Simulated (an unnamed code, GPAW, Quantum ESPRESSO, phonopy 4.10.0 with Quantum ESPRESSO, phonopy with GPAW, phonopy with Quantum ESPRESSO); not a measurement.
# YGaS3 (Pm-3m): modes at Γ in several programs

Is this structure of YGaS3 (Pm-3m) stable at the zone centre, and do the programs agree?

Method: DFT PBE, scalar-relativistic, plane waves, JTH PAW pseudopotentials (first level), in Quantum ESPRESSO 7.5.

The structure was built from a prototype and need not be the compound's stable phase.

### 1. The structure

The structure is cubic, space group Pm-3m (No. 221). The conventional cell has a = 4.772 Å, b = 4.772 Å, c = 4.772 Å, α = 90.00°, β = 90.00°, γ = 90.00°. Nearest to Y lie 12 S at 3.37 Å. Ga has 6 S at 2.39 Å nearest. Nearest to S lie 2 Ga at 2.39 Å and 4 Y at 3.37 Å. Farther neighbours and most contacts between anions are not listed.

### 2. A probe with smearing

A cheap run with smearing and empty bands tells whether the crystal has a gap, which sets the smearing width and the k meshes later on.

This step: DFT PBE, scalar-relativistic, plane waves, PAW; PAW set soft_1 (unnamed code).

input.yaml reads:

```yaml
crystal:
  lattice:
    - [4.7724, 0.0, 0.0]
    - [0.0, 4.7724, 0.0]
    - [0.0, 0.0, 4.7724]
  atoms:
    - { symbol: "Y", position: [0.0, 0.0, 0.0] }
    - { symbol: Ga, position: [0.5, 0.5, 0.5] }
    - { symbol: S, position: [0.5, 0.5, 0.0] }
    - { symbol: S, position: [0.5, 0.0, 0.5] }
    - { symbol: S, position: [0.0, 0.5, 0.5] }
kpoints:
  mp_grid: { grid: [4, 4, 4] }
hamiltonian:
  xc: pbe
  pseudopotentials: { kind: paw, paw: { folder: soft_1 } }
scf:
  occupations: { method: gaussian, width: 0.1 }
output:
  forces: true
  stress: true
  eigenvalues: true
```

Started as:

```bash
$ dft run input.yaml --threads 4 --pin off --max-ram 9216MiB --backend cpu --events-out ev --progress --plain --runs-dir out
```

Numbers of over 12 decimals in the logs are rounded to 6 here.

The log of the run:

```text
Engine: dft, aarch64-unknown-linux-gnu
Pseudopotentials: kind: paw
Pseudopotential: Y, paw, valence charge 11, recommended cutoff 420 eV (normal), soft_1/Y.paw
Pseudopotential: Ga, paw, valence charge 13, recommended cutoff 420 eV (normal), soft_1/Ga.paw
Pseudopotential: S, paw, valence charge 6, recommended cutoff 420 eV (normal), soft_1/S.paw
Functional definition: PBE
  parameter kappa = 0.804
  parameter beta = 0.066725
  exchange = pbe_x(kappa = kappa, mu = beta*pi^2/3)
  correlation = pbe_c(beta = beta)
Crystal: 5 atoms, lattice volume = 108.695 Å³
Basis set: ecut = 420 eV, 2103 PW (Γ), exchange–correlation on 64×64×64 points (8 copies of the dense FFT grid, shifted against one another)
Bands: 26, of which v1, the nominal top of the filled ones, is band 21 counted from 1 (20 counted from 0)
Symmetry: 48 space group operations
Space group: Pm-3m (ITA 221), of the structure as read, at distance tolerance 4.8e-5 Å
[...]
--- Forces (eV/Å), atoms counted from 1 ---
  atom   1  Y     -0.00000000     0.00000000     0.00000000
  atom   2  Ga     0.00000000     0.00000000     0.00000000
  atom   3  S     -0.00000000    -0.00000000    -0.00000000
  atom   4  S      0.00000000     0.00000000     0.00000000
  atom   5  S      0.00000000    -0.00000000     0.00000000
  max |Σ_I F_I| component: 7.10e-30 eV/Å
--- Stress (GPa, compression-positive) ---
       -3.624779       0.000000       0.000000
        0.000000      -3.624779       0.000000
        0.000000       0.000000      -3.624779
  P = ⅓ Tr σ = -3.6248 GPa (-36.248 kbar)
--- Band table (eV; the first three rows and the last of 10) ---
  k-point 0: bands = [... 17 lower, 6.5883, 6.5883, 7.0728, 7.0728, 7.0728, 8.8157, 8.8157, 9.2509, ... 1 higher]
  k-point 1: bands = [... 17 lower, 6.1314, 6.1314, 6.7897, 6.7897, 7.6884, 9.2546, 9.3397, 9.8607, ... 1 higher]
  k-point 2: bands = [... 17 lower, 5.7490, 5.7490, 6.5451, 6.5451, 9.4363, 9.6367, 10.2914, 10.6916, ... 1 higher]
  k-point 9: bands = [... 17 lower, 7.3154, 8.0187, 8.0187, 8.0187, 9.3090, 9.6800, 9.6800, 9.6800, ... 1 higher]
[key lines of the parts left out:]
SCF converged after 9 iterations
Free energy (F): -10341.613340 eV
Fermi energy:    7.820270 eV
```

Run time: 1 s. Hardware: 4 threads of Arm Neoverse V2, shared host; peak memory 0.38 GiB.

Worked out from the results:

- pressure: -3.625 GPa
- volume per atom: 21.74 Å³
- gap on the k-mesh: 0 eV

No gap opens on this mesh, so smearing is kept; the start stands at -3.6 GPa.

### 3. The level's own cell, Quantum ESPRESSO PBE

A level has its own equilibrium cell, which is sought here; levels that aren't relaxed below take the first one's cell. Plane waves with JTH PAW potentials: the basis doesn't move with the atoms and converges with the cutoff.

This step: DFT PBE, scalar-relativistic, plane waves, JTH PAW pseudopotentials (Quantum ESPRESSO 7.5).

relax.py reads:

```python
import os
import numpy as np
from ase.io import read, write
from ase.calculators.espresso import Espresso, EspressoProfile
from ase.constraints import FixSymmetry
from ase.optimize import BFGS
from ase.filters import FrechetCellFilter

def calculator(label):
    return Espresso(profile=EspressoProfile(command='mpirun -n 4 pw.x -nk 4', pseudo_dir=os.path.abspath('pseudo')), directory=label,
                    pseudopotentials={'Y': 'Y.upf', 'Ga': 'Ga.upf', 'S': 'S.upf'}, kpts=(8, 8, 8),
                    input_data=dict(ecutwfc=68.0, ecutrho=340.0, occupations='smearing', smearing='fd', degauss=0.00735, conv_thr=1e-10,
                                    mixing_beta=0.7, electron_maxstep=200, tprnfor=True, tstress=True))

atoms = read('POSCAR')
atoms.set_constraint(FixSymmetry(atoms, symprec=1e-3))
atoms.calc = calculator('relax')
opt = BFGS(FrechetCellFilter(atoms), trajectory='relax.traj')
if not opt.run(fmax=0.002, steps=80):
    raise RuntimeError('relaxation not converged')
print('cell', atoms.cell.cellpar().round(4), 'volume per atom', round(atoms.get_volume() / len(atoms), 4))
```

POSCAR reads:

```
Y  Ga S 
 1.0000000000000000
     4.7724000000000002    0.0000000000000000    0.0000000000000000
     0.0000000000000000    4.7724000000000002    0.0000000000000000
     0.0000000000000000    0.0000000000000000    4.7724000000000002
 Y   Ga  S  
   1   1   3
Direct
  0.0000000000000000  0.0000000000000000  0.0000000000000000
  0.4999999999999999  0.4999999999999999  0.4999999999999999
  0.4999999999999999  0.4999999999999999  0.0000000000000000
  0.4999999999999999  0.0000000000000000  0.4999999999999999
  0.0000000000000000  0.4999999999999999  0.4999999999999999
```

Started as:

```bash
$ python relax.py
```

The log of the run:

```text
[clock times left out]
Step          Energy          fmax
BFGS:    0   -10336.057460        0.488917
BFGS:    1   -10336.067308        0.451055
BFGS:    2   -10336.119569        0.039878
BFGS:    3   -10336.119952        0.002240
BFGS:    4   -10336.119953        0.000000
cell [ 4.6931  4.6931  4.6931 90.     90.     90.    ] volume per atom 20.6731
```

Relaxation path:

```
step  energy less that of the first step (eV)  volume (Å³)
   1                                   0.0000       108.70
   2                                  -0.0098       108.24
   3                                  -0.0621       102.97
   4                                  -0.0625       103.39
   5                                  -0.0625       103.37
```

```csv
"conventional cell, symmetrised",before,after,change
a (Å),4.772,4.693,-1.7 %
b (Å),4.772,4.693,-1.7 %
c (Å),4.772,4.693,-1.7 %
volume (Å³/atom),21.74,20.67,-4.9 %
```

The relaxed structure:

```cif
data_structure
_symmetry_space_group_name_H-M 'P 1'
_symmetry_Int_Tables_number 1
_cell_length_a 4.6931
_cell_length_b 4.6931
_cell_length_c 4.6931
_cell_angle_alpha 90.000
_cell_angle_beta 90.000
_cell_angle_gamma 90.000
_cell_volume 103.37
loop_
_atom_site_label
_atom_site_type_symbol
_atom_site_fract_x
_atom_site_fract_y
_atom_site_fract_z
_atom_site_occupancy
Y1 Y 0.00000 0.00000 0.00000 1
Ga2 Ga 0.50000 0.50000 0.50000 1
S3 S 0.50000 0.50000 0.00000 1
S4 S 0.50000 0.00000 0.50000 1
S5 S 0.00000 0.50000 0.50000 1
```

Numbers from this step:

```
volume per atom : 20.67 Å³
```

The cutoff is raised for this step, since the stress converges more slowly than the forces and a low one would shrink the cell.

### 4. Displaced cells, Quantum ESPRESSO PBE (own cell)

At the zone centre all cells move alike, so single atoms of the unit cell are moved, by 0.02 Å along the few directions that symmetry leaves unlike.

forces.py reads:

```python
import os
import numpy as np
from ase.io import read, write
from ase.calculators.espresso import Espresso, EspressoProfile
from glob import glob

def calculator(label):
    return Espresso(profile=EspressoProfile(command='mpirun -n 4 pw.x -nk 4', pseudo_dir=os.path.abspath('pseudo')), directory=label,
                    pseudopotentials={'Y': 'Y.upf', 'Ga': 'Ga.upf', 'S': 'S.upf'}, kpts=(8, 8, 8),
                    input_data=dict(ecutwfc=50.0, ecutrho=250.0, occupations='smearing', smearing='fd', degauss=0.00735, conv_thr=1e-10,
                                    mixing_beta=0.7, electron_maxstep=200, tprnfor=True, tstress=False))

forces = []
for name in sorted(glob('POSCAR-*')):
    atoms = read(name, format='vasp')
    atoms.calc = calculator(name.replace('POSCAR', 'disp'))
    forces.append(atoms.get_forces())
    print(name, 'energy', round(atoms.get_potential_energy(), 6), 'eV  largest force', round(float(abs(forces[-1]).max()), 5), 'eV/A', flush=True)
np.save('forces.npy', np.array(forces))
```

POSCAR reads:

```
Y  Ga S 
 1.0000000000000000
     4.6930877000000040    0.0000000000000000    0.0000000000000000
     0.0000000000000000    4.6930877000000040    0.0000000000000000
     0.0000000000000000    0.0000000000000000    4.6930877000000040
 Y   Ga  S  
   1   1   3
Direct
  0.0000000000000000  0.0000000000000000  0.0000000000000000
  0.5000000000000000  0.5000000000000000  0.5000000000000000
  0.5000000000000000  0.5000000000000000  0.0000000000000000
  0.5000000000000000  0.0000000000000000  0.5000000000000000
  0.0000000000000000  0.5000000000000000  0.5000000000000000
```

displace.py reads:

```python
import phonopy
from phonopy.interface.calculator import read_crystal_structure, write_supercells_with_displacements

cell, info = read_crystal_structure('POSCAR', interface_mode='vasp')
ph = phonopy.Phonopy(cell, supercell_matrix=[1, 1, 1], primitive_matrix='P')
ph.generate_displacements(distance=0.02)
write_supercells_with_displacements('vasp', ph.supercell, ph.supercells_with_displacements)
ph.save('phonopy_disp.yaml')
print(len(ph.supercells_with_displacements), 'displaced supercells of', len(ph.supercell), 'atoms')
```

Started as:

```bash
$ python displace.py
$ python forces.py
```

The log of the run:

```text
POSCAR-001 energy -10336.117895 eV  largest force 0.06701 eV/A
POSCAR-002 energy -10336.116074 eV  largest force 0.1554 eV/A
POSCAR-003 energy -10336.116186 eV  largest force 0.177 eV/A
```

The largest force components lie between 0.067 and 0.18 eV/Å. The forces are taken at 50 Ry, well under the cutoff of the relaxation, so they carry a larger basis error.

### 5. Force constants by phonopy, Quantum ESPRESSO PBE (own cell)

Forces over shifts give the constants, symmetry fills in the rest, and the drift of the forces is removed so that the acoustic modes vanish at Γ.

phonons.py reads:

```python
import numpy as np
import phonopy

ph = phonopy.load('phonopy_disp.yaml', produce_fc=False, is_nac=False)
f = np.load('forces.npy')
ph.forces = f - f.mean(axis=1, keepdims=True)
ph.produce_force_constants()
ph.symmetrize_force_constants()
ph.run_qpoints([[0, 0, 0]])
print('THz', np.round(ph.qpoints.frequencies[0], 3))
ph.set_irreps([0, 0, 0], degeneracy_tolerance=0.05)
ph.show_irreps()
```

Started as:

```bash
$ python phonons.py
```

The log of the run:

```text
THz [-4.979 -4.979 -4.979 -4.807 -4.807 -4.807 -0.     0.     0.     2.077
  2.077  2.077 10.88  10.88  10.88 ]

-------------------------------
  Irreducible representations
-------------------------------
q-point: [0. 0. 0.]
Point group: m-3m
Point group at q-point: m-3m

Original rotation matrices:

     1         2         3         4         5         6
 --------  --------  --------  --------  --------  --------
  1  0  0  -1  0  0   0 -1  0   0  1  0  -1  0  0   1  0  0
  0  1  0   0 -1  0   1  0  0  -1  0  0   0 -1  0   0  1  0
  0  0  1   0  0 -1   0  0  1   0  0 -1   0  0  1   0  0 -1

     7         8         9        10        11        12
 --------  --------  --------  --------  --------  --------
  0  1  0   0 -1  0   1  0  0  -1  0  0   0 -1  0   0  1  0
 -1  0  0   1  0  0   0 -1  0   0  1  0  -1  0  0   1  0  0
  0  0  1   0  0 -1   0  0 -1   0  0  1   0  0 -1   0  0  1

    13        14        15        16        17        18
 --------  --------  --------  --------  --------  --------
 -1  0  0   1  0  0   0  1  0   0 -1  0   0  0  1   0  0 -1
  0  1  0   0 -1  0   1  0  0  -1  0  0   1  0  0  -1  0  0
  0  0 -1   0  0  1   0  0 -1   0  0  1   0  1  0   0 -1  0

    19        20        21        22        23        24
 --------  --------  --------  --------  --------  --------
  0  0  1   0  0 -1   0  0  1   0  0 -1   0  0  1   0  0 -1
  0 -1  0   0  1  0  -1  0  0   1  0  0   0  1  0   0 -1  0
  1  0  0  -1  0  0   0 -1  0   0  1  0  -1  0  0   1  0  0

    25        26        27        28        29        30
 --------  --------  --------  --------  --------  --------
  0  0 -1   0  0  1   0  0 -1   0  0  1   0  0 -1   0  0  1
  1  0  0  -1  0  0   0 -1  0   0  1  0  -1  0  0   1  0  0
  0 -1  0   0  1  0  -1  0  0   1  0  0   0  1  0   0 -1  0

    31        32        33        34        35        36
 --------  --------  --------  --------  --------  --------
  0  0 -1   0  0  1   0  1  0   0 -1  0   1  0  0  -1  0  0
[...]
37        38        39        40        41        42
 --------  --------  --------  --------  --------  --------
[...]
43        44        45        46        47        48
 --------  --------  --------  --------  --------  --------
[...]
Transformation matrix:

 1.000  0.000  0.000
 0.000  1.000  0.000
 0.000  0.000  1.000

Rotation matrices after transformation matrix:

     E         i        C4        S4       C4^2       sgh
 --------  --------  --------  --------  --------  --------
[...]
C4        S4       C4^2       sgh       C2        sgd
 --------  --------  --------  --------  --------  --------
[...]
C4^2       sgh       C2        sgd       C3        S6
 --------  --------  --------  --------  --------  --------
[...]
C2        sgd       C3        S6        C4        S4
 --------  --------  --------  --------  --------  --------
[...]
C3        S6        C2        sgd       C3        S6
 --------  --------  --------  --------  --------  --------
[...]
C4        S4        C3        S6        C4        S4
 --------  --------  --------  --------  --------  --------
[...]
0  1  0   0 -1  0   0  0  1   0  0 -1   0  0  1   0  0 -1
  1  0  0  -1  0  0   1  0  0  -1  0  0   0 -1  0   0  1  0

    C3        S6        C2        sgd       C3        S6
 --------  --------  --------  --------  --------  --------
  0 -1  0   0  1  0  -1  0  0   1  0  0   0 -1  0   0  1  0
  0  0  1   0  0 -1   0  0  1   0  0 -1   0  0 -1   0  0  1
 -1  0  0   1  0  0   0  1  0   0 -1  0   1  0  0  -1  0  0

    C2        sgd       C3        S6        C4        S4
 --------  --------  --------  --------  --------  --------
 -1  0  0   1  0  0   0  1  0   0 -1  0   1  0  0  -1  0  0
  0  0 -1   0  0  1   0  0 -1   0  0  1   0  0 -1   0  0  1
  0 -1  0   0  1  0  -1  0  0   1  0  0   0  1  0   0 -1  0

Character table:

  1 (  -4.979): T1u
    ( 3,   0.0) ( 3, 180.0) ( 1,   0.0) ( 1, 180.0) ( 1, 180.0) ( 1,   0.0)
    ( 1,   0.0) ( 1, 180.0) ( 1, 180.0) ( 1,   0.0) ( 1, 180.0) ( 1,   0.0)
    ( 1, 180.0) ( 1,   0.0) ( 1, 180.0) ( 1,   0.0) ( 0,   0.0) ( 0,   0.0)
    ( 1, 180.0) ( 1,   0.0) ( 0,   0.0) ( 0,   0.0) ( 1,   0.0) ( 1, 180.0)
    ( 0,   0.0) ( 0,   0.0) ( 1, 180.0) ( 1,   0.0) ( 0,   0.0) ( 0,   0.0)
    ( 1,   0.0) ( 1, 180.0) ( 0,   0.0) ( 0,   0.0) ( 1,   0.0) ( 1, 180.0)
    ( 0,   0.0) ( 0,   0.0) ( 1, 180.0) ( 1,   0.0) ( 0,   0.0) ( 0,   0.0)
    ( 1, 180.0) ( 1,   0.0) ( 0,   0.0) ( 0,   0.0) ( 1,   0.0) ( 1, 180.0)

  4 (  -4.807): T2u
    ( 3,   0.0) ( 3, 180.0) ( 1, 180.0) ( 1,   0.0) ( 1, 180.0) ( 1,   0.0)
    ( 1, 180.0) ( 1,   0.0) ( 1, 180.0) ( 1,   0.0) ( 1,   0.0) ( 1, 180.0)
    ( 1, 180.0) ( 1,   0.0) ( 1,   0.0) ( 1, 180.0) ( 0,   0.0) ( 0,   0.0)
    ( 1,   0.0) ( 1, 180.0) ( 0,   0.0) ( 0,   0.0) ( 1, 180.0) ( 1,   0.0)
    ( 0,   0.0) ( 0,   0.0) ( 1,   0.0) ( 1, 180.0) ( 0,   0.0) ( 0,   0.0)
    ( 1, 180.0) ( 1,   0.0) ( 0,   0.0) ( 0,   0.0) ( 1, 180.0) ( 1,   0.0)
    ( 0,   0.0) ( 0,   0.0) ( 1,   0.0) ( 1, 180.0) ( 0,   0.0) ( 0,   0.0)
    ( 1,   0.0) ( 1, 180.0) ( 0,   0.0) ( 0,   0.0) ( 1, 180.0) ( 1,   0.0)

  7 (   0.000): T1u
[...]
10 (   2.077): T1u
[...]
13 (  10.880): T1u
    ( 3,   0.0) ( 3, 180.0) ( 1,   0.0) ( 1, 180.0) ( 1, 180.0) ( 1,   0.0)
    ( 1,   0.0) ( 1, 180.0) ( 1, 180.0) ( 1,   0.0) ( 1, 180.0) ( 1,   0.0)
    ( 1, 180.0) ( 1,   0.0) ( 1, 180.0) ( 1,   0.0) ( 0,   0.0) ( 0,   0.0)
    ( 1, 180.0) ( 1,   0.0) ( 0,   0.0) ( 0,   0.0) ( 1,   0.0) ( 1, 180.0)
    ( 0,   0.0) ( 0,   0.0) ( 1, 180.0) ( 1,   0.0) ( 0,   0.0) ( 0,   0.0)
    ( 1,   0.0) ( 1, 180.0) ( 0,   0.0) ( 0,   0.0) ( 1,   0.0) ( 1, 180.0)
    ( 0,   0.0) ( 0,   0.0) ( 1, 180.0) ( 1,   0.0) ( 0,   0.0) ( 0,   0.0)
    ( 1, 180.0) ( 1,   0.0) ( 0,   0.0) ( 0,   0.0) ( 1,   0.0) ( 1, 180.0)
```

Worked out from the results:

| Property | Result |
| --- | --- |
| highest optical zone-centre mode (no LO-TO term) | 362.9 cm⁻¹ |
| lowest optical zone-centre mode | -166.1 cm⁻¹ |

No LO-TO term; unit eigenvectors of the mass-weighted matrix. Modes at Γ, with each element's share of the kinetic energy (negative means imaginary):

```
mode  frequency (cm⁻¹)  symmetry  Y %  Ga %  S %
   1            -166.1       T1u   42     1   58
   2            -166.1       T1u   42     1   58
   3            -166.1       T1u   42     1   58
   4            -160.4       T2u    0     0  100
   5            -160.4       T2u    0     0  100
   6            -160.4       T2u    0     0  100
   7               0.0       T1u   35    27   38
   8               0.0       T1u   35    27   38
   9               0.0       T1u   35    27   38
  10              69.3       T1u   24    57   19
  11              69.3       T1u   24    57   19
  12              69.3       T1u   24    57   19
  13             362.9       T1u    0    15   85
  14             362.9       T1u    0    15   85
  15             362.9       T1u    0    15   85
```

Displacements in mode 1 (-166.1 cm⁻¹), the largest set to 1:
```
Y1   0.00  0.44  0.73
Ga2  0.00  0.06  0.10
S3   0.00 -0.61 -0.23
S4   0.00 -0.14 -1.00
S5   0.00 -0.61 -1.00
```

Displacements in mode 10 (69.3 cm⁻¹), the largest set to 1:
```
Y1  -0.01 -0.57 -0.21
Ga2  0.01  1.00  0.37
S3  -0.01 -0.52  0.16
S4  -0.01  0.44 -0.19
S5   0.00 -0.52 -0.19
```

The lowest optical mode at Γ is imaginary, 166i cm⁻¹.

### 6. The level's own cell, GPAW PBE

A level has its own equilibrium cell, which is sought here; levels that aren't relaxed below take the first one's cell. Plane waves don't move with the atoms and converge with the cutoff; the PAW setups add fixed atomic parts.

This step: DFT PBE, scalar-relativistic, plane waves, GPAW PAW setups (GPAW 26.7.0).

relax.py reads:

```python
import os
import numpy as np
from ase.io import read, write
from gpaw import GPAW, PW, FermiDirac
from ase.constraints import FixSymmetry
from ase.optimize import BFGS
from ase.filters import FrechetCellFilter

def calculator(label):
    return GPAW(mode=PW(650), xc='PBE', kpts={'size': (8, 8, 8), 'gamma': True}, occupations=FermiDirac(0.1),
                convergence={'forces': 1e-4, 'density': 1e-7}, maxiter=200, txt=label + '.txt')

atoms = read('POSCAR')
atoms.set_constraint(FixSymmetry(atoms, symprec=1e-3))
atoms.calc = calculator('relax')
opt = BFGS(FrechetCellFilter(atoms), trajectory='relax.traj')
if not opt.run(fmax=0.002, steps=80):
    raise RuntimeError('relaxation not converged')
print('cell', atoms.cell.cellpar().round(4), 'volume per atom', round(atoms.get_volume() / len(atoms), 4))
```

POSCAR is that of step 4.

Started as:

```bash
$ mpirun -n 4 gpaw python relax.py
```

The log of the run:

```text
[clock times left out]
Step          Energy          fmax
BFGS:    0      -23.684582        0.118752
BFGS:    1      -23.685193        0.107424
BFGS:    2      -23.688169        0.001460
cell [ 4.7098  4.7098  4.7098 90.     90.     90.    ] volume per atom 20.8949
cell [ 4.7098  4.7098  4.7098 90.     90.     90.    ] volume per atom 20.8949
cell [ 4.7098  4.7098  4.7098 90.     90.     90.    ] volume per atom 20.8949
cell [ 4.7098  4.7098  4.7098 90.     90.     90.    ] volume per atom 20.8949
```

Relaxation path:

```
step  energy less that of the first step (eV)  volume (Å³)
   1                                   0.0000       103.37
   2                                  -0.0006       103.47
   3                                  -0.0036       104.47
```

```csv
"conventional cell, symmetrised",before,after,change
a (Å),4.693,4.710,+0.4 %
b (Å),4.693,4.710,+0.4 %
c (Å),4.693,4.710,+0.4 %
volume (Å³/atom),20.67,20.89,+1.1 %
```

Final coordinates:

```
Y Ga S
1.0
     4.70981    0.00000    0.00000
     0.00000    4.70981    0.00000
     0.00000    0.00000    4.70981
Y Ga S
1 1 3
Direct
  0.00000 0.00000 0.00000
  0.50000 0.50000 0.50000
  0.50000 0.50000 0.00000
  0.50000 0.00000 0.50000
  0.00000 0.50000 0.50000
```

Worked out from the results:

```
volume per atom : 20.89 Å³
```

Its volume is 1.1 % above that of the first level. The cutoff is raised for this step, since the stress converges more slowly than the forces and a low one would shrink the cell.

(Continued in part 2 of 2.)

[Host names and launcher messages were left out of these logs when they were recorded.]

[Logs are printed without paths, hosts, clocks, repeated set-up lines and the standing remarks that a program may print on its own settings, such as how far it seeks lower states.]

[Hosts, paths, dates, database ids (printed as entryN), source tags and the programs' standing remarks are cut or masked in the printed files.]
